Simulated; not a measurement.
## A low-energy model for TcS2 (1T sheet): bands, U and J

Aim: U, U′ and J for the Tc t2g shell of TcS2 (1T sheet).

Calculated with an electronic-structure code; non-magnetic LDA, then constrained RPA, plane waves, PAW.

## 1. The structure

The cell holds 3 atoms: 1 Tc and 2 S. Cell: a = 2.973 Å, b = 2.973 Å, c = 29.617 Å, α = 90.0°, β = 90.0°, γ = 120.0°. Vacuum lies along c.

The structure was relaxed with LDA. The structure was generated from a model, not taken from a measurement. The runs that relaxed it are not among those shown. The program's search for lower electronic states was switched off, so nothing shows that the state found is the lowest. The default PAW set here is soft_2. Its files were made with PBE. The Coulomb interaction is cut off across the vacuum.

## 2. LDA bands and orbital weights

This step: DFT, LDA, plane waves, PAW.

File input.yaml:

```yaml
crystal:
  lattice:
    - [0.0, 2.10216043, 2.10216043]
    - [2.10216043, -2.10216043, 0.0]
    - [17.09949059, 17.09949059, -17.09949059]
  atoms:
    - { symbol: Tc, position: [0.0, 0.0, 0.3192165679] }
    - { symbol: S, position: [0.3333333333, 0.6666666667, 0.3749194856] }
    - { symbol: S, position: [0.6666666667, 0.3333333333, 0.2635136502] }
  periodic: [true, true, false]
kpoints:
  mp_grid: { grid: [12, 12, 1] }
  band_path:
    path:
      - [0.0, 0.0, 0.0]
      - [0.5, 0.0, 0.0]
      - [0.33333333, 0.33333333, 0.0]
      - [0.0, 0.0, 0.0]
    npoints: 10
hamiltonian:
  xc: lda
scf:
  occupations: { method: gaussian, width: 0.08 }
  n_extra_bands: 19
  max_iter: 150
  lower_state_search: "off"
output:
  eigenvalues: true
  forces: true
  stress: true
  fatbands: true
  write_density: true
  write_potential: true
  elf: true
  volumetric_format: npy
```

Started as:

```sh
> dft run input.yaml --threads 8 --pin off --max-ram 14745MiB --backend cpu --events-out ev --progress --plain --runs-dir out
```

Numbers of over 12 decimals in the logs are rounded to 6 here.

The program printed:

```text
scf.n_extra_bands = 19 over 14 filled bands (N_el = 27.0): the run solves 33 bands
Engine: dft, aarch64-unknown-linux-gnu
Pseudopotentials: kind: paw
Pseudopotential: Tc, paw, valence charge 15, recommended cutoff 500 eV (normal), Tc.paw
Pseudopotential: S, paw, valence charge 6, recommended cutoff 420 eV (normal), S.paw
Functional definition: SPW92
  exchange = slater_x
  correlation = pw_c
Crystal: 3 atoms, lattice volume = 226.692 Å³
Basis set: ecut = 500 eV, 5867 PW (Γ)
Bands: 33, of which v1, the nominal top of the filled ones, is band 14 counted from 1 (13 counted from 0)
Symmetry: 12 space group operations
Space group: P-3m1 (ITA 164), of the structure as read, at distance tolerance 6.1e-5 Å
k-points: 19 of 144
Non-local potential: Tc, projectors of the file, l = 0: 3, l = 1: 3, l = 2: 2, l = 3: 2
Non-local potential: S, projectors of the file, l = 0: 2, l = 1: 2, l = 2: 2
PAW form: soft (Blöchl's): semilocal exchange-correlation on the pseudo side does not see the compensation charge
PAW frozen core: Tc, regenerated for the run's functional, and the local potential with it (the file was generated under x = pbe(κ = 0.804, μ = 0.219515), c = pbe(β = 0.066725))
PAW frozen core: S, regenerated for the run's functional, and the local potential with it (the file was generated under x = pbe(κ = 0.804, μ = 0.219515), c = pbe(β = 0.066725))
PAW one-centre angular grid: Tc, 590 points (default); XC on 64 Gauss nodes
PAW one-centre angular grid: S, 110 points (default); XC on 64 Gauss nodes
Initial density: superposition of atomic densities (neutral atoms: chi_scale 0, normalization atom)
Initial wavefunctions: pseudopotential atomic-orbital guess
Functional: x = slater, c = lda
SCF iter   1: F=—  HF=-7022.119175 eV  |F-HF|=—  |Δ(HF+E_count)|=         —  Δρ=1.96e-2  dr2=3.34e0  ethr=3.10e-3  ⟨swp⟩=13.9  Hψ=5953  notcnv=0  defer=131
preconditioner: auto → LDOS  [metal: Δε(μ)=0.072 eV  Ē_g=15.243 eV  σ=0.080 eV  W_gap=0.45  n_scr=18 (ndim 8)  ℏωp=10.8 eV  f_vac=0.751  D(μ)=3.39/eV (n_scr^D=14)  β→1.0]
SCF iter   2: F=—  HF=-7021.604479 eV  |F-HF|=—  |Δ(HF+E_count)|=   5.15e-1  Δρ=1.29e-2  dr2=3.60e-1  ethr=3.10e-3  ⟨swp⟩=4.8  Hψ=1438  notcnv=0  defer=246
SCF iter   3: F=—  HF=-7021.525191 eV  |F-HF|=—  |Δ(HF+E_count)|=   7.93e-2  Δρ=4.11e-3  dr2=1.61e-1  ethr=1.33e-3  ⟨swp⟩=3.8  Hψ=1026  notcnv=0  defer=246
SCF iter   4: F=—  HF=-7021.506971 eV  |F-HF|=—  |Δ(HF+E_count)|=   1.82e-2  Δρ=2.09e-3  dr2=3.62e-2  ethr=5.95e-4  ⟨swp⟩=2.6  Hψ=691  notcnv=0  defer=242
SCF iter   5: F=—  HF=-7021.502537 eV  |F-HF|=—  |Δ(HF+E_count)|=   4.43e-3  Δρ=5.87e-4  dr2=2.48e-3  ethr=1.34e-4  ⟨swp⟩=2.7  Hψ=672  notcnv=0  defer=242
SCF iter   6: F=—  HF=-7021.502653 eV  |F-HF|=—  |Δ(HF+E_count)|=   1.16e-4  Δρ=1.78e-4  dr2=6.96e-5  ethr=9.18e-6  ⟨swp⟩=2.8  Hψ=818  notcnv=0  defer=242
SCF iter   7: F=—  HF=-7021.502641 eV  |F-HF|=—  |Δ(HF+E_count)|=   1.22e-5  Δρ=5.41e-5  dr2=3.93e-6  ethr=2.58e-7  ⟨swp⟩=3.6  Hψ=1042  notcnv=0  defer=242
SCF iter   8: F=—  HF=-7021.502643 eV  |F-HF|=—  |Δ(HF+E_count)|=   2.24e-6  Δρ=2.00e-5  dr2=1.00e-6  ethr=1.46e-8  ⟨swp⟩=2.8  Hψ=763  notcnv=0  defer=242
SCF iter   9: F=-7021.502643 eV  HF=-7021.502643 eV  |F-HF|=1.27e-9  |Δ(HF+E_count)|=   1.86e-7  Δρ=3.28e-6  dr2=3.12e-8  ethr=3.70e-10  ⟨swp⟩=32.6  Hψ=9634  notcnv=0
SCF 1 converged in 9 iterations: F = -7021.502643 eV  dr2 = 3.12e-8
  greatest PAW one-centre occupation: 0.991 electrons in one spin orbital (limit 2), on the Tc atom at site 0 (counted from 0), in its partial waves of l = 0
NSCF: frozen V_eff on 31 k-points
WARN: The output density's exchange-correlation potential varies sharply where the density is thin. Do not read a vacuum level from v_tot or v_xc, or from such a field of the output density. On a cell that repeats whose density bears no net charge and no dipole along the vacuum's axis use v_es (v_loc + v_h of the components); under efield.dipole_correction with no amplitude use v_es + v_field, which holds any externa [...]
SCF converged after 9 iterations
Free energy (F): -7021.502643 eV
Harris-Foulkes:  -7021.502643 eV  (|F-HF|=1.27e-9)
Internal energy: -7021.490406 eV  (E = F + TS)
E sigma→0 (E₀):  -7021.496525 eV
Entropy (-TS):   -0.012237 eV (-4.079 meV/atom)
Fermi energy:    -5.317629 eV
--- Per-component energies (eV) ---
  E_band       = -629.738730
  E_kinetic    = 840.365591
  E_local      = -53574.774737  (includes V_loc(G=0)·N_el)
  E_nonlocal   = 352.530197
  E_hartree    = 26179.180314
  E_xc         = -431.014893
  E_vxc        = -470.595651  (∫ρ·V_xc dr)
  E_paw        = -4301.411841  (= ΣΔE_a)
  E_vpaw       = -135.611978  (= ΣTr[D̂ρ^β])
  E_aug_tail   = 0.000008  (compensation charges beyond the density's cutoff)
  E_ewald      = 23912.816839
  E_core_change = 0.818116  (= ΣΔE_core)
  E_smearing   = -0.012237  (= −TS)
  E_closure    = -0.000000  (closes the sum)
  Σ components = -7021.502643   (vs F -7021.502643, Δ=0.00e0)
--- Forces (eV/Å), atoms counted from 1 ---
  atom   1  Tc     0.00000000     0.00000000     0.00000000
  atom   2  S      0.00956563     0.00956563    -0.00956563
  atom   3  S     -0.00956563    -0.00956563     0.00956563
  max |Σ_I F_I| component: 1.73e-18 eV/Å
--- 2D stress c σ (N/m, compression-positive) ---
        0.035834      -0.017917       0.017917
       -0.017917       0.035834       0.017917
        0.017917       0.017917       0.035834
  P = ½ c Tr σ = 0.0538 N/m
--- Band table (eV; the first three rows and the last of 19) ---
  k-point 0: bands = [... 10 lower, -7.7001, -6.8624, -6.8624, -4.6762, -4.6762, -2.1631, -2.1631, -0.6866 (-0.6881°), ... 15 higher]
  k-point 1: bands = [... 10 lower, -7.6980, -7.0935, -7.0466, -4.9542, -4.5685, -2.6476, -2.2603, -0.5230 (-0.5245°), ... 15 higher]
  k-point 2: bands = [... 10 lower, -7.8879, -7.3679, -7.3236, -5.3266, -4.4706, -3.3918, -2.4049, -0.0867 (-0.0880°), ... 15 higher]
  k-point 18: bands = [... 10 lower, -9.5430, -9.5430, -5.6908, -5.6908, -4.7517, -2.6453, -2.6453, 0.8935, ... 15 higher]
  ° read free of the cell's end (the report's vacuum.weakly_bound_levels)
```

It took 3.8 s on 8 threads of Arm Neoverse V2, shared host; peak memory 0.81 GiB.

Electronic bands along the path, in eV, zero at the Fermi level:

| point | band 10 | band 11 | band 12 | band 13 | band 14 | band 15 | band 16 | band 17 |
| --- | --- | --- | --- | --- | --- | --- | --- | --- |
| Γ | -3.67 | -2.38 | -1.54 | -1.54 | 0.64 | 0.64 | 3.15 | 3.15 |
| halfway | -3.65 | -2.75 | -2.36 | -1.93 | -0.16 | 0.76 | 1.92 | 2.88 |
| M | -4.19 | -3.16 | -2.93 | -1.15 | 0.74 | 0.98 | 2.91 | 3.71 |
| halfway | -4.59 | -4.11 | -3.13 | -1.23 | 0.53 | 0.92 | 1.89 | 3.52 |
| K | -4.43 | -4.23 | -4.23 | -0.37 | -0.37 | 0.57 | 2.67 | 2.67 |
| halfway | -4.12 | -3.40 | -2.27 | -1.55 | -0.37 | 0.62 | 1.75 | 2.80 |
| Γ | -3.67 | -2.38 | -1.54 | -1.54 | 0.64 | 0.64 | 3.15 | 3.15 |

Of the projections kept (Tc 4d, S 3p), the largest for each band there; the rest of the weight can lie on other orbitals:

| point | band 10 | band 11 | band 12 | band 13 | band 14 | band 15 | band 16 | band 17 |
| --- | --- | --- | --- | --- | --- | --- | --- | --- |
| Γ | S 3p 0.98 | Tc 4d 0.61 | Tc 4d 0.95 | Tc 4d 0.95 | S 3p 0.98 | S 3p 0.98 | S 3p 0.74 | S 3p 0.74 |
| M | Tc 4d 0.59 | Tc 4d 0.63 | S 3p 0.94 | S 3p 0.98 | Tc 4d 1.00 | Tc 4d 0.73 | S 3p 0.60 | Tc 4d 0.44 |
| K | S 3p 0.97 | S 3p 0.54 | S 3p 0.54 | Tc 4d 0.63 | Tc 4d 0.63 | Tc 4d 0.77 | Tc 4d 0.48 | Tc 4d 0.48 |
| Γ | S 3p 0.98 | Tc 4d 0.61 | Tc 4d 0.95 | Tc 4d 0.95 | S 3p 0.98 | S 3p 0.98 | S 3p 0.74 | S 3p 0.74 |

ELF in the ca plane at fractional y = 0.000, with atoms of Tc within 0.2 Å of it. It is the smooth field of the valence electrons, not physical close to the nuclei.

Values, 5 rows by 16 columns, each cell a mean:
```
0.00 0.00 0.00 0.00 0.00 0.01 0.11 0.26 0.55 0.56 0.26 0.11 0.01 0.00 0.00 0.00
0.00 0.00 0.00 0.00 0.00 0.10 0.54 0.67 0.32 0.32 0.66 0.55 0.11 0.00 0.00 0.00
0.00 0.00 0.00 0.00 0.01 0.18 0.71 0.75 0.36 0.36 0.75 0.72 0.19 0.01 0.00 0.00
0.00 0.00 0.00 0.00 0.00 0.06 0.38 0.55 0.39 0.39 0.54 0.39 0.06 0.00 0.00 0.00
0.00 0.00 0.00 0.00 0.00 0.01 0.05 0.18 0.55 0.55 0.19 0.06 0.01 0.00 0.00 0.00
```
Columns run along c (16.0 Å, from fractional 0.02 to 0.56 of the cell), rows up along a (3.0 Å). Atoms in or near the plane, at fractional coordinates: Tc at (0.32, 0.00).

Valence density in the ca plane at fractional y = 0.000, with atoms of Tc within 0.2 Å of it. It is the smooth field of the valence electrons, not physical close to the nuclei.

Values in e/Å³, 5 rows by 16 columns, each cell a mean:
```
0.0 0.0 0.0 0.0 0.0 0.0 0.1 0.3 3.5 3.7 0.3 0.1 0.0 0.0 0.0 0.0
0.0 0.0 0.0 0.0 0.0 0.0 0.2 0.5 0.6 0.6 0.5 0.2 0.0 0.0 0.0 0.0
0.0 0.0 0.0 0.0 0.0 0.0 0.2 0.6 0.3 0.3 0.6 0.3 0.0 0.0 0.0 0.0
0.0 0.0 0.0 0.0 0.0 0.0 0.1 0.4 1.2 1.3 0.4 0.1 0.0 0.0 0.0 0.0
0.0 0.0 0.0 0.0 0.0 0.0 0.1 0.2 4.4 4.5 0.3 0.1 0.0 0.0 0.0 0.0
```
Columns run along c (16.0 Å, from fractional 0.02 to 0.56 of the cell), rows up along a (3.0 Å). Atoms in or near the plane, at fractional coordinates: Tc at (0.32, 0.00).

## 3. Constrained RPA: Tc t2g + anion p, bands v8 to c1, 6×6×1 mesh, medium accuracy

Constrained RPA screens the interaction with every transition except those inside the target bands, which a later many-body model would treat itself.

This step: constrained RPA on LDA, plane waves, PAW.

input.yaml, the sections that differ from step 2:

```yaml
kpoints:
  mp_grid: { grid: [12, 12, 1] }
output:
  crpa:
    kmesh: [6, 6, 1]
    target_bands: [v8, c1]
    projections:
      - { species: Tc, l: d, shell: 4, orbitals: [dxz, dyz, dxy] }
      - { species: S, l: p, shell: 3 }
  local_orbitals:
    kmesh: [12, 12, 1]
    orbitals:
      - { species: Tc, l: d, shell: 4, orbitals: [dxz, dyz, dxy] }
      - { species: S, l: p, shell: 3 }
    window: { bands: [v8, c1] }
    seedname: lo
# crystal, hamiltonian, scf: as in step 2
```

The program printed:

```text
[...]
Crystal: 3 atoms, lattice volume = 226.692 Å³
Basis set: ecut = 500 eV, 5867 PW (Γ)
Bands: 33, of which v1, the nominal top of the filled ones, is band 14 counted from 1 (13 counted from 0)
Symmetry: 12 space group operations
[...]
k-points: 19 of 144
[...]
SCF iter   1: F=—  HF=-7022.119151 eV  |F-HF|=—  |Δ(HF+E_count)|=         —  Δρ=1.96e-2  dr2=3.34e0  ethr=3.10e-3  ⟨swp⟩=13.9  Hψ=5953  notcnv=0  defer=131
[...]
SCF iter   9: F=-7021.502643 eV  HF=-7021.502643 eV  |F-HF|=7.99e-10  |Δ(HF+E_count)|=   1.68e-7  Δρ=3.40e-6  dr2=3.44e-8  ethr=3.70e-10  ⟨swp⟩=19.7  Hψ=6747  notcnv=0
SCF 1 converged in 9 iterations: F = -7021.502643 eV  dr2 = 3.44e-8
[...]
NSCF: frozen V_eff on 22 k-points
[...]
cRPA screening: q 1/36
cRPA screening: q 2/36
cRPA screening: q 6/36 (q-point 3)
cRPA screening: q 10/36 (q-point 4)
cRPA screening: q 12/36 (q-point 8)
cRPA screening: q 14/36 (q-point 9)
cRPA screening: q 18/36 (q-point 10)
cRPA screening: q 22/36 (q-point 11)
cRPA screening: q 26/36 (q-point 12)
cRPA screening: q 28/36 (q-point 15)
cRPA screening: q 30/36 (q-point 16)
cRPA screening: q 34/36 (q-point 17)
cRPA screening: q 36/36 (q-point 22)
SCF converged after 9 iterations
Free energy (F): -7021.502643 eV
[...]
Internal energy: -7021.490406 eV  (E = F + TS)
E sigma→0 (E₀):  -7021.496525 eV
Entropy (-TS):   -0.012237 eV (-4.079 meV/atom)
Fermi energy:    -5.317629 eV
[...]
--- Band table (eV; the first three rows and the last of 19) ---
  k-point 0: bands = [... 10 lower, -7.7001, -6.8624, -6.8624, -4.6762, -4.6762, -2.1631, -2.1631, -0.6866, ... 15 higher]
  k-point 1: bands = [... 10 lower, -7.6980, -7.0935, -7.0466, -4.9542, -4.5685, -2.6476, -2.2603, -0.5230, ... 15 higher]
  k-point 2: bands = [... 10 lower, -7.8879, -7.3679, -7.3236, -5.3266, -4.4706, -3.3918, -2.4049, -0.0867, ... 15 higher]
  k-point 18: bands = [... 10 lower, -9.5430, -9.5430, -5.6908, -5.6908, -4.7517, -2.6453, -2.6453, 0.8935, ... 15 higher]
  the weakly bound empty levels are not read free of the cell's end (no_gap_told)
--- cRPA (band scheme, projected local orbitals): target bands 7..15 (1-based), 9 Wannier function(s), 6×6×1 mesh, 30 bands' worth read of 35 solved, ecut_chi 136.0 eV, v(q+G=0) probe_charge, pair densities all_electron ---
  χ-basis size per q: N_G = 795..829
  window electrons = 15.0000, filled by tetrahedron_uncorrected; constrained ε̄⁻¹(q = 0, 0) head = 0.559506; min gauge Gram eig = 0.2551
  Kanamori averages over each shell's own Wannier functions (sites counted from 0, functions from 1):
  Each shell's averages of U are screened by what lies outside the whole window alone: parameters of one model of all the shells.
    Site 0, 4D, 3 of 5 d orbitals (Wannier functions 1, 2, 3; wannier90's mr 2, 3, 5):
      screened: U = 3.7769 eV, U' = 2.9509 eV, J = 0.3972 eV
      screened, to within: U = 7.5e-3 eV, U' = 7.5e-3 eV, J = 1.2e-3 eV
      bare: V = 14.0582 eV, V' = 12.9098 eV, J = 0.5522 eV
    Site 1, 3P, 3 of 3 p orbitals (Wannier functions 4, 5, 6; wannier90's mr 1, 2, 3):
      screened: U = 3.5873 eV, U' = 2.7359 eV, J = 0.3326 eV
      screened, to within: U = 6.8e-3 eV, U' = 6.8e-3 eV, J = 8.0e-4 eV
      bare: V = 11.3775 eV, V' = 9.8780 eV, J = 0.5480 eV
    Site 2, 3P, 3 of 3 p orbitals (Wannier functions 7, 8, 9; wannier90's mr 1, 2, 3):
      screened: U = 3.5873 eV, U' = 2.7359 eV, J = 0.3326 eV
      screened, to within: U = 6.8e-3 eV, U' = 6.8e-3 eV, J = 8.0e-4 eV
      bare: V = 11.3775 eV, V' = 9.8780 eV, J = 0.5480 eV
  Hermiticity witness max|P − P†| over intra, direct and exchange elements: 1.60e-14 eV (screened), 9.62e-17 eV (bare)
  Reality witness max|Im| over intra, direct and exchange elements: 5.84e-12 eV (screened), 1.27e-11 eV (bare)
```

Elapsed: 1.9 min, on 8 threads; peak memory 2.6 GiB.

Numbers from this step:

- U: 3.777 eV
- U prime (inter-orbital): 2.951 eV
- J: 0.3972 eV
- bare V: 14.06 eV
- bare J: 0.5522 eV
- stated bound on U: 0.007483 eV
- U over bare V: 0.2687
- electrons in the window: 15
- head of the constrained inverse dielectric matrix: 0.5595
- least eigenvalue of the projection's overlap: 0.2551
- target functions: 9
- bands in the sums: 30
- r.m.s. miss of the model bands: 0.005623 eV
- width of the target bands: 8.990 eV
- weight of the projected orbitals in the window: 0.9428

On the Tc t2g shell, screening brings the on-site interaction from 14.1 eV down to U = 3.78 eV.

Kanamori averages over each shell's functions. Crpa shells, by row:

| site | element | shell | orbitals | U (eV) | U' (eV) | J (eV) | bare V (eV) | bare V' (eV) | bare J (eV) | bound on U (eV) |
| --- | --- | --- | --- | --- | --- | --- | --- | --- | --- | --- |
| 1 | Tc | 4D | 3 | 3.777 | 2.951 | 0.3972 | 14.06 | 12.91 | 0.5522 | 0.007483 |
| 2 | S | 3P | 3 | 3.587 | 2.736 | 0.3326 | 11.38 | 9.878 | 0.548 | 0.006762 |
| 3 | S | 3P | 3 | 3.587 | 2.736 | 0.3326 | 11.38 | 9.878 | 0.548 | 0.006762 |

Projected local orbitals of the target window. The electronic bands at the labelled points (eV, zero at the Fermi level; # counts the bands kept):

| point | #4 | #5 | #6 | #7 | #8 | #9 |
| --- | --- | --- | --- | --- | --- | --- |
| Γ | -3.67 | -2.38 | -1.54 | -1.54 | 0.64 | 0.64 |
| halfway | -3.65 | -2.75 | -2.36 | -1.93 | -0.16 | 0.76 |
| M | -4.19 | -3.16 | -2.93 | -1.15 | 0.74 | 0.98 |
| halfway | -4.59 | -4.11 | -3.13 | -1.23 | 0.53 | 0.92 |
| K | -4.43 | -4.23 | -4.23 | -0.37 | -0.37 | 0.57 |
| halfway | -4.12 | -3.40 | -2.27 | -1.55 | -0.37 | 0.62 |
| Γ | -3.67 | -2.38 | -1.54 | -1.54 | 0.64 | 0.64 |

The same for Kohn-Sham, solved directly:

| point | #4 | #5 | #6 | #7 | #8 | #9 |
| --- | --- | --- | --- | --- | --- | --- |
| Γ | -3.67 | -2.38 | -1.54 | -1.54 | 0.64 | 0.64 |
| M | -4.19 | -3.16 | -2.93 | -1.15 | 0.74 | 0.98 |
| K | -4.43 | -4.23 | -4.23 | -0.37 | -0.37 | 0.57 |
| Γ | -3.67 | -2.38 | -1.54 | -1.54 | 0.64 | 0.64 |

The first set of electronic bands as a text plot (rows in eV):

```
    0.9 |   ********      ************     *********       **
    0.5 |***        ******     ****** *****         **   **  ****
    0.2 |   ****    ****             ***              *******
   -0.2 |       ****                    *****       *****
   -0.6 |                             ***  *********
   -1.0 |                   **      **            **
   -1.3 |             ******  ******
   -1.7 |*****      **                              *****  ******
   -2.1 |     ******                                  *******
   -2.5 |***********                                **     ******
   -2.8 |         *****************               **     **
   -3.2 | ******      **********   **          ***    **********
   -3.6 |*  ********            **   *       **     *********   *
   -3.9 |***    **  ******        **  ***  ****   ****       ****
   -4.3 | **              ********  * *****    ***    ***    ***
   -4.7 |   **    **              ******   **  *******     **
   -5.1 |     **    ******         **        **
   -5.4 |       ******    *********  ***            **   **
   -5.8 |                               *  **     *******
   -6.2 |       ************************************
   -6.6 |     **      **                *  **  ***       **
   -6.9 | ****                       ***     **            *****
   -7.3 |*              **         **                           *
   -7.7 |                 *********
         Γ                   M           K                      Γ
```

Onsite levels, by row:

| orbital | level less Fermi level (eV) |
| --- | --- |
| Tc1 dxz | -2.074 |
| Tc1 dyz | -2.074 |
| Tc1 dxy | -2.074 |
| S2 pz | -3.66 |
| S2 px | -3.66 |
| S2 py | -3.66 |
| S3 pz | -3.66 |
| S3 px | -3.66 |
| S3 py | -3.66 |

Largest distinct elements between sites. Hoppings, by row:

| from | to | cell | distance (Å) | t (eV) |
| --- | --- | --- | --- | --- |
| Tc1 dyz | S2 py | -1 -1 0 | 2.381 | -1.043 |
| S2 pz | S3 pz | 1 1 0 | 4.761 | 0.9499 |
| Tc1 dxz | Tc1 dxz | 1 1 0 | 2.973 | -0.792 |
| S3 pz | S3 py | 1 0 0 | 2.973 | 0.4756 |
| S3 px | S3 px | 1 1 0 | 2.973 | 0.3777 |
| Tc1 dyz | Tc1 dxy | 1 1 0 | 2.973 | 0.3063 |
| S3 py | S2 py | 1 0 0 | 3.719 | 0.2747 |
| Tc1 dxy | S3 px | -1 -1 0 | 2.381 | 0.265 |
| S3 px | S2 pz | 0 0 0 | 3.719 | 0.2525 |
| Tc1 dyz | Tc1 dyz | -1 -1 0 | 2.973 | 0.2235 |
| S2 px | S2 pz | -1 -1 0 | 2.973 | 0.2203 |
| S3 py | S3 py | -1 -1 0 | 2.973 | -0.1288 |

(Part 1 of 2 ends here.)

[Paths, hosts, dates, memory and timing lines, banners, echoed tables and standing remarks are left out of the program output.]

[Logs are printed without paths, hosts, clocks, repeated set-up lines and the standing remarks that a program may print on its own settings, such as how far it seeks lower states.]

[Runs of the session that timed out or met a known fault of the program may be left out.]

[Hosts, paths, dates, database ids (printed as entryN), source tags and the programs' standing remarks are cut or masked in the printed files.]
